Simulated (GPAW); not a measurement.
# Calculated records

```cif
data_zrs2
_symmetry_space_group_name_H-M 'P 1'
_symmetry_Int_Tables_number 1
_cell_length_a 3.6814
_cell_length_b 3.6814
_cell_length_c 20.8963
_cell_angle_alpha 90.000
_cell_angle_beta 90.000
_cell_angle_gamma 120.000
_cell_volume 245.25
loop_
_atom_site_label
_atom_site_type_symbol
_atom_site_fract_x
_atom_site_fract_y
_atom_site_fract_z
_atom_site_occupancy
S1 S 0.66667 0.33333 0.43070 1
Zr2 Zr 0.00000 0.00000 0.50000 1
S3 S 0.33333 0.66667 0.56930 1
_calc_subject 'Screening of a field by 1T-ZrS2 monolayer'
_calc_method 'GPAW, PAW setups; slab in vacuum (and 2 further levels or steps)'
_calc_program 'GPAW 26.7.0'
_calc_settings_of_one_run 'mode pw, cutoff 400 eV, PBE, k mesh (9, 9), fermi-dirac smearing, smearing width 0.05 eV, nbands 160, dipole on, probe 6.8 Å, vac 9 Å'
_calc_cost '10 runs, 12 min in all on 1 thread of Arm Neoverse V2, shared host (the runs of this entry)'
_calc_notes 'The layer’s cell and atoms come from the relaxation; spin-orbit coupling and temperature are left out.'
_calc_work_function_both_faces_fermi_level_placed_in_the_gap_by_the_smearing '5.89 eV'
_calc_ionisation_energy_from_the_upper_face_highest_filled_level_on_the_mesh '6.47 eV'
_calc_electron_affinity_from_the_upper_face_lowest_empty_kohn_sham_level_on_the_mesh '5.25 eV'
_calc_dipole_along_the_normal '-2.6e-4 e Å'
_calc_induced_dipole_per_field '0.305 e Å per V/Å'
_calc_out_of_plane_polarisability_per_area_alpha_eps_0_a '4.70 Å'
```

[Logs are printed without paths, hosts, clocks, repeated set-up lines and the standing remarks that a program may print on its own settings, such as how far it seeks lower states.]

[Hosts, paths, dates, database ids (printed as entryN), source tags and the programs' standing remarks are cut or masked in the printed files.]
